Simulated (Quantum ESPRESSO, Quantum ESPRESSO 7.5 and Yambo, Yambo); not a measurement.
## BP (honeycomb monolayer): one start, several treatments of the self-energy

Aim: compare treatments of exchange, screening and correlation for the gap of BP (honeycomb monolayer).

Main program and level: Quantum ESPRESSO 7.5 and Yambo 5.3.0; PBE and many-body steps on it, plane waves.

## 1. The structure

The cell holds 2 atoms: 1 B and 1 P. Its edges and angles: a = 3.213 Å, b = 3.213 Å, c = 14.000 Å, α = 90.0°, β = 90.0°, γ = 120.0°. Vacuum lies along c.

The structure was relaxed with PBE. The runs that relaxed it are not among those shown.

## 2. Empty states on the mesh, 9×9×1 mesh, 331 bands

This step: Quantum ESPRESSO 7.5; DFT, PBE, plane waves, norm-conserving pseudopotentials.

The sums over transitions need many empty states on a uniform mesh; this step solves for them.

File pw.in:

```
&control
  calculation = 'nscf'
  prefix = 'x'
  outdir = 'o'
  pseudo_dir = 'pseudo'
/
&system
  ibrav = 0
  nat = 2
  ntyp = 2
  ecutwfc = 68.0
  nbnd = 331
  force_symmorphic = .true.
/
&electrons
  conv_thr = 1e-9
  electron_maxstep = 80
  diago_full_acc = .true.
  diago_thr_init = 5e-6
/
ATOMIC_SPECIES
  B 10.81 B.upf
  P 30.974 P.upf
CELL_PARAMETERS angstrom
  3.2130031113 0.0000000002 0.0000000000
  -1.6065015558 2.7825423167 0.0000000000
  0.0000000000 0.0000000000 14.0000000000
ATOMIC_POSITIONS crystal
  B 0.3333333333 0.6666666667 0.5000000000
  P 0.6666666667 0.3333333333 0.5000000000
K_POINTS automatic
  9 9 1 0 0 0
```

Launch:

```bash
$ OMP_NUM_THREADS=1 mpirun -n 4 pw.x -nk 4 -in pw.in > pw.out
```

Output:

```text
Program PWSCF v.7.5 starts

     This program is part of the open-source Quantum ESPRESSO suite
     for quantum simulation of materials; please cite
         "P. Giannozzi et al., J. Phys.:Condens. Matter 21 395502 (2009);
         "P. Giannozzi et al., J. Phys.:Condens. Matter 29 465901 (2017);
         "P. Giannozzi et al., J. Chem. Phys. 152 154105 (2020);
     in publications or presentations arising from this work. More details at

     Atomic positions and unit cell read from directory:
     o/x.save/

     Message from routine setup:
[...]
k =-0.0000 0.2566 0.0000 (  7980 PWs)   bands (ev):

[...]
35.4593  36.0208  36.1008  36.1875  36.9991  37.3555  37.8999  38.4326
     [... 30 further rows ...]
   105.7910 105.8064 105.8124 105.8877 106.4596 106.5487 106.5711 106.5887
   106.8822 106.9236 107.3755

          k =-0.0000 0.3849 0.0000 (  7982 PWs)   bands (ev):

     [... further k-points ...]

     highest occupied, lowest unoccupied level (ev):    -2.4907   -1.5921

     XML data file, pseudopotentials, collected wavefunctions

=------------------------------------------------------------------------------=
   JOB DONE.
=------------------------------------------------------------------------------=
```

Elapsed: 80 s, on 4 MPI ranks of Arm Neoverse V2, shared host; peak memory 1.1 GiB; 5.3 min of CPU time.

Numbers from this step:

```yaml
gap: 0.8986 eV
k_of_the_valence_top: 0.3333, 0.3333, 0
k_of_the_conduction_bottom: 0.3333, 0.3333, 0
least_direct_gap: 0.8986 eV
k_points_computed: 12
lowest_point_of_the_top_converged_band_above_the_valence_top: 108.2425 eV
```

On this mesh the gap is 0.899 eV.

The density comes from a self-consistent run that is not shown.

## 3. Conversion and set-up

This step: Yambo 5.3.0; conversion and set-up on PBE, plane waves, norm-conserving pseudopotentials.

The states are converted to the many-body program's format and the q mesh is built.

Launch:

```bash
$ (cd o/x.save; p2y > p2y.log; mv SAVE ../..); yambo > setup.log
```

Output:

```text
 Yambo, version 5.3.0

 [02] CORE Variables Setup
 =========================

  [02.01] Unit cells
  ==================

  Cell kind             :  HCP
  Atoms in the cell     :  B  P
  number of B  atoms    :  1
  number of P  atoms    :  1

  List of atomic masses
  Mass of B     :  10.81000
  Mass of P     :  30.97400

  List of atomic coordinates    : [cc]
  B1       : -0.49256E-09   3.5055       13.228      order 1
  P1       :   3.03585   1.75275  13.22808  order 2

  Alat factors          :   6.07170   5.25824  26.45617 [a.u.]
  Direct lattice volume :  844.6515 [a.u.]
[...]
K/Q-points units:
 rlu = crystal or reduced units; cc = cartesian coordinates; iku = interal k-units

 Q [ 1]         [rlu]:  0.000000  0.000000  0.000000
 Q [ 2]         [rlu]:  0.21098E-17  0.11111       0.0000
 Q [ 3]         [rlu]:  0.42196E-17  0.22222       0.0000
[...]
Q [ 8]         [rlu]:  0.111111  0.333333  0.000000
 Q [ 9]         [rlu]:  0.111111  0.444444  0.000000
 Q [10]         [rlu]:  0.222222  0.222222  0.000000
 Q [11]         [rlu]:  0.222222  0.333333  0.000000
 Q [12]         [rlu]:  0.333333  0.333333  0.000000

  [03.01] X indexes
  =================

   [03.01.01] Sigma indexes
   ========================

 [06] Game Over & Game summary
```

## 4. G0W0, Godby-Needs plasmon pole

Now the one-shot GW correction: screening in the RPA, then the self-energy of the levels asked for.

This step: G0W0 on PBE, plane waves, norm-conserving pseudopotentials.

File gw2.in:

```
HF_and_locXC
gw0
dyson
ppa
em1d
rim_cut
rim_w
RandQpts= 3000000
RandGvec= 100 RL
CUTGeo= "slab z"
RandGvecW= 9 RL
EXXRLvcs= 68 Ry
VXCRLvcs= 272 Ry
Chimod= "HARTREE"
% BndsRnXp
 1 | 156 |
%
NGsBlkXp= 13 Ry
% LongDrXp
 1 | 1 | 0 |
%
% GbndRnge
 1 | 156 |
%
DysSolver= "n"
ExtendOut
PPAPntXp= 27.21138 eV
% QPkrange
 12 | 12 | 3 | 6 |
 1 | 1 | 3 | 6 |
%
```

Launch:

```bash
$ OMP_NUM_THREADS=1 mpirun -n 4 yambo -F gw2.in -J gw2 -C gw2 > gw2.log
```

Output:

```text
 Yambo, version 5.3.0

 [02] CORE Variables Setup
 =========================

  [... cell, symmetries and grids as in the set-up ...]

  [02.05] Energies & Occupations
  ==============================

  [X] === General ===
  [X] Electronic Temperature                        :  0.000000  0.000000 [eV K]
  [X] Bosonic    Temperature                        :  0.000000  0.000000 [eV K]
  [X] Finite Temperature mode                       : no
  [X] El. density                                   :  0.63916E+23 [cm-3]
  [X] Fermi Level                                   : -2.490705 [eV]

  [X] === Gaps and Widths ===
  [X] Conduction Band Min                           :  0.898596 [eV]
  [X] Valence Band Max                              :  0.000000 [eV]
  [X] Filled Bands                                  :   4
  [X] Empty Bands                                   :     5   331
  [X] Direct Gap                                    :  0.898596 [eV]
  [X] Direct Gap localized at k                     :  12
  [X] Indirect Gap                                  :  0.898596 [eV]
  [X] Indirect Gap between kpts                     :  12  12
  [X] Last valence band width                       :  2.750236 [eV]
  [X] 1st conduction band width                     :  3.404645 [eV]

 [03] Transferred momenta grid and indexing
 ==========================================

 IBZ Q-points                                      :  12
 BZ  Q-points                                      :   81

 K/Q-points units:
 rlu = crystal or reduced units; cc = cartesian coordinates; iku = interal k-units

 Q [ 1]         [rlu]:  0.000000  0.000000  0.000000
 Q [ 2]         [rlu]:  0.21098E-17  0.11111       0.0000
 Q [ 3]         [rlu]:  0.42196E-17  0.22222       0.0000
 Q [ 4]         [rlu]:  0.63294E-17  0.33333       0.0000
 Q [ 5]         [rlu]:  0.84392E-17  0.44444       0.0000
 Q [ 6]         [rlu]:  0.111111  0.111111  0.000000
 Q [ 7]         [rlu]:  0.111111  0.222222  0.000000
 Q [ 8]         [rlu]:  0.111111  0.333333  0.000000
 Q [ 9]         [rlu]:  0.111111  0.444444  0.000000
 Q [10]         [rlu]:  0.222222  0.222222  0.000000
 Q [11]         [rlu]:  0.222222  0.333333  0.000000
 Q [12]         [rlu]:  0.333333  0.333333  0.000000

 [04] Coloumb potential Random Integration (RIM)
 ===============================================

 Performing RIM of v_slab

  [04.01] RIM initialization
  ==========================

  * Diagonal components only detected *

  8 x (sBL volume)        :  0.029005 [a.u.]
  sBZ random points       :  3000000
  Points outside the sBZ  :  24001124
  RL volume               :  0.293672 [a.u.]
  Integrated volume       :  0.293658 [a.u.]

  [04.02] RIM integrals
  =====================

  Gamma point sphere radius             :  0.031175 [a.u.]
  Points outside the sphere             :  2398760
  [Int_sBZ(q=0) 1/q^2]*(Vol_sBZ)^(-1/3) =:  7.241914
                                 should be <:  7.795600

  Summary of Coulomb integrals for non-metallic bands |Q|[au] RIM/Bare

  Q [1] 0.100000E-4 0.928975 * Q [2] 0.132769 0.899213
  Q [6] 0.229963 0.987876 * Q [3] 0.265538 0.999048
  Q [7] 0.351274 1.008890 * Q [4] 0.398307 1.009723
  Q [10] 0.459925 1.009142 * Q [8] 0.478705 1.008838
  Q [5] 0.531076 1.007832 * Q [11] 0.578727 1.006894
  Q [9] 0.608424 1.006371 * Q [12] 0.689888 1.005094
  Non-periodic chartesian directions : none
  Optical renormalization            :  26.45617 [au]
  Polarizability dimension           : length

 [05] Coloumb potential CutOffslab
 =================================

 Cut directionsZ
 Slab Cutoff:Z
 Symmetry test passed : yes

 [06] Dipoles
 ============

  [06.01] Setup: observables and procedures
  =========================================

 [07] Dynamic Dielectric Matrix (PPA)
 ====================================

 [WR./gw2//ndb.pp]---------------------------------------------------------------
  Brillouin Zone Q/K grids (IBZ/BZ)                :   12   81   12   81
  RL vectors                                       :  10053 [WF]
[...]
<3|nlXC|3> = -16.22386  0.17020E-16 <3|lXC|3> = -13.53967  0.18882E-15
 <4|nlXC|4> = -16.22386 -0.52060E-17 <4|lXC|4> = -13.53967 -0.94408E-16
 <5|nlXC|5> = -1.494055  0.26507E-18 <5|lXC|5> = -4.000690  0.19894E-23
 <6|nlXC|6> = -6.554428 -0.20259E-17 <6|lXC|6> = -11.86837 -0.37763E-15

  Corrections @ K [12] :  [eV]
 <3|nlXC|3> = -16.44268  0.32655E-17 <3|lXC|3> = -12.01355  0.47204E-16
 <4|nlXC|4> = -11.79140  0.56042E-17 <4|lXC|4> = -10.93849 -0.94408E-16
 <5|nlXC|5> = -7.386307  0.32391E-17 <5|lXC|5> = -10.58338  0.22909E-29
 <6|nlXC|6> = -3.308432 -0.10773E-17 <6|lXC|6> = -7.644514 -0.23602E-16

  [08.01] Hartree-Fock occupations report
  =======================================

  [Hartree-Fock] === General ===
  [Hartree-Fock] Electronic Temperature             :  0.000000  0.000000 [eV K]
  [Hartree-Fock] Bosonic    Temperature             :  0.000000  0.000000 [eV K]
  [Hartree-Fock] Finite Temperature mode            : no
  [Hartree-Fock] El. density                        :  0.63916E+23 [cm-3]
  [Hartree-Fock] Fermi Level                        : -2.490705 [eV]

  [Hartree-Fock] === Gaps and Widths ===
  [Hartree-Fock] Conduction Band Min                :  1.451998 [eV]
  [Hartree-Fock] Valence Band Max                   : -0.736418 [eV]
  [Hartree-Fock] Filled Bands                       :   4
  [Hartree-Fock] Empty Bands                        :     5   331
  [Hartree-Fock] Direct Gap                         :  2.313384 [eV]
  [Hartree-Fock] Direct Gap localized at k          :  11
  [Hartree-Fock] Indirect Gap                       :  2.188416 [eV]
  [Hartree-Fock] Indirect Gap between kpts          :  11   9
  [Hartree-Fock] Last valence band width            :  3.613415 [eV]
  [Hartree-Fock] 1st conduction band width          :  4.812661 [eV]

 [09] Dyson equation: Newton solver
 ==================================

  [09.01] RIM-W interpolation
  ===========================

  [WARNING] RIM-W works only for 2D semiconductors with slab cutoff
  Found compatible q grid: 2D
  q_min[ 1 ]:  0.11111      0.63699E-12   0.0000     [rlu]
   0.111111  0.055556  0.000000 [iku]
  q_min[ 2 ]:  0.21098E-17  0.11111       0.0000     [rlu]
  -0.79863E-11  0.11111       0.0000     [iku]
  G-vectors :   9
  G-vectors loaded:   61
  Number of interpolated frequencies:  2

  Evaluating coefficients q = 0
  Evaluating coefficients q = 0

  [09.02] RIM-W integrals
  =======================

  8 x (sBL volume)        :  0.029005 [a.u.]
  sBZ random points       :  3000000
  Points outside the sBZ  :  24001124
  RL volume               :  0.293672 [a.u.]
  Integrated volume       :  0.293658 [a.u.]

  [09.03] RIM integrals
  =====================

  Comparison between head Wc = W - v averages: < Wc > [au] RIM-W/RIM

   < -Wc [Q = 1] > 0.282694E-1 0.454401E-4 * < -Wc [Q = 2] > 0.004783 0.004662
   < -Wc [Q = 3] > 0.946838E-3 0.928300E-3 * < -Wc [Q = 4] > 0.323688E-3 0.319952E-3
   < -Wc [Q = 5] > 0.145643E-3 0.144545E-3 * < -Wc [Q = 6] > 0.001358 0.001325
   < -Wc [Q = 7] > 0.452595E-3 0.446145E-3 * < -Wc [Q = 8] > 0.194616E-3 0.192953E-3
   < -Wc [Q = 9] > 0.991222E-4 0.985637E-4 * < -Wc [Q = 10] > 0.216675E-3 0.214623E-3
   < -Wc [Q = 11] > 0.114365E-3 0.113692E-3 * < -Wc [Q = 12] > 0.693889E-4 0.691057E-4

  Comparison between head Wc = W - v averages: < Wc > [au] RIM-W/RIM

   < -Wc [G = 1,G`=0] > 0.282694E-1 0.454401E-4 * < -Wc [G = 2,G`=0] >-0.001299 0.000000
   < -Wc [G = 3,G`=0] >-0.001299 0.000000 * < -Wc [G = 4,G`=0] > 0.731682E-4  0.00000
   < -Wc [G = 5,G`=0] > 0.731682E-4  0.00000 * < -Wc [G = 6,G`=0] >-0.279973E-4  0.00000
   < -Wc [G = 7,G`=0] >-0.279973E-4  0.00000 * < -Wc [G = 8,G`=0] >-0.358246E-5  0.00000
   < -Wc [G = 9,G`=0] >-0.358246E-5  0.00000

 [10] G0W0 (W PPA)
 =================

 [  GW  ] Bands range     :    1  156
 [GW/PPA] G damping       :  0.100000 [eV]

 QP @ state[ 1 ] K range:  1  1
 QP @ state[ 1 ] b range:   3   6
 QP @ state[ 2 ] K range:  12  12
 QP @ state[ 2 ] b range:   3   6

  Sc/G bands                                       :    1  156
  Sc/G damping                                     :  0.100000 ev
  Sc bands terminator                              : no
  Sx RL components                                 :   7923

  QP @ state[ 1 ] K range                          :  1  1
  QP @ state[ 1 ] b range                          :   3   6
  QP @ state[ 2 ] K range                          :  12  12
  QP @ state[ 2 ] b range                          :   3   6
  GF energies kind                                 : Perdew, Burke & Ernzerhof(X)+Perdew, Burke & Ernzerhof(C)
  GF WF`s kind                                     : Perdew, Burke & Ernzerhof(X)+Perdew, Burke & Ernzerhof(C)
  Xs energies kind                                 : Perdew, Burke & Ernzerhof(X)+Perdew, Burke & Ernzerhof(C)
  Xs WF`s kind                                     : Perdew, Burke & Ernzerhof(X)+Perdew, Burke & Ernzerhof(C)

 [14] Game Over & Game summary
```

This step gave:

| Item | Value |
| --- | --- |
| G0W0 gap on the points computed | 1.916 eV |
| starting gap on the mesh | 0.8986 eV |
| k of the valence top | 0.3333, 0.3333, 0 |
| k of the conduction bottom | 0.3333, 0.3333, 0 |
| least direct G0W0 gap on the computed points | 1.916 eV |
| Z at the valence top | 0.7176 |
| Z at the conduction bottom | 0.7178 |

The gap on the mesh goes from 0.90 eV to 1.92 eV, a correction of +1.02 eV.

(Continued in part 2 of 2.)

[Paths, hosts, dates, memory and timing lines, banners, echoed tables and standing remarks are left out of the program output.]

[Logs are printed without paths, hosts, clocks, repeated set-up lines and the standing remarks that a program may print on its own settings, such as how far it seeks lower states.]

[Runs of the session that timed out or met a known fault of the program may be left out.]

[Hosts, paths, dates, database ids (printed as entryN), source tags and the programs' standing remarks are cut or masked in the printed files.]
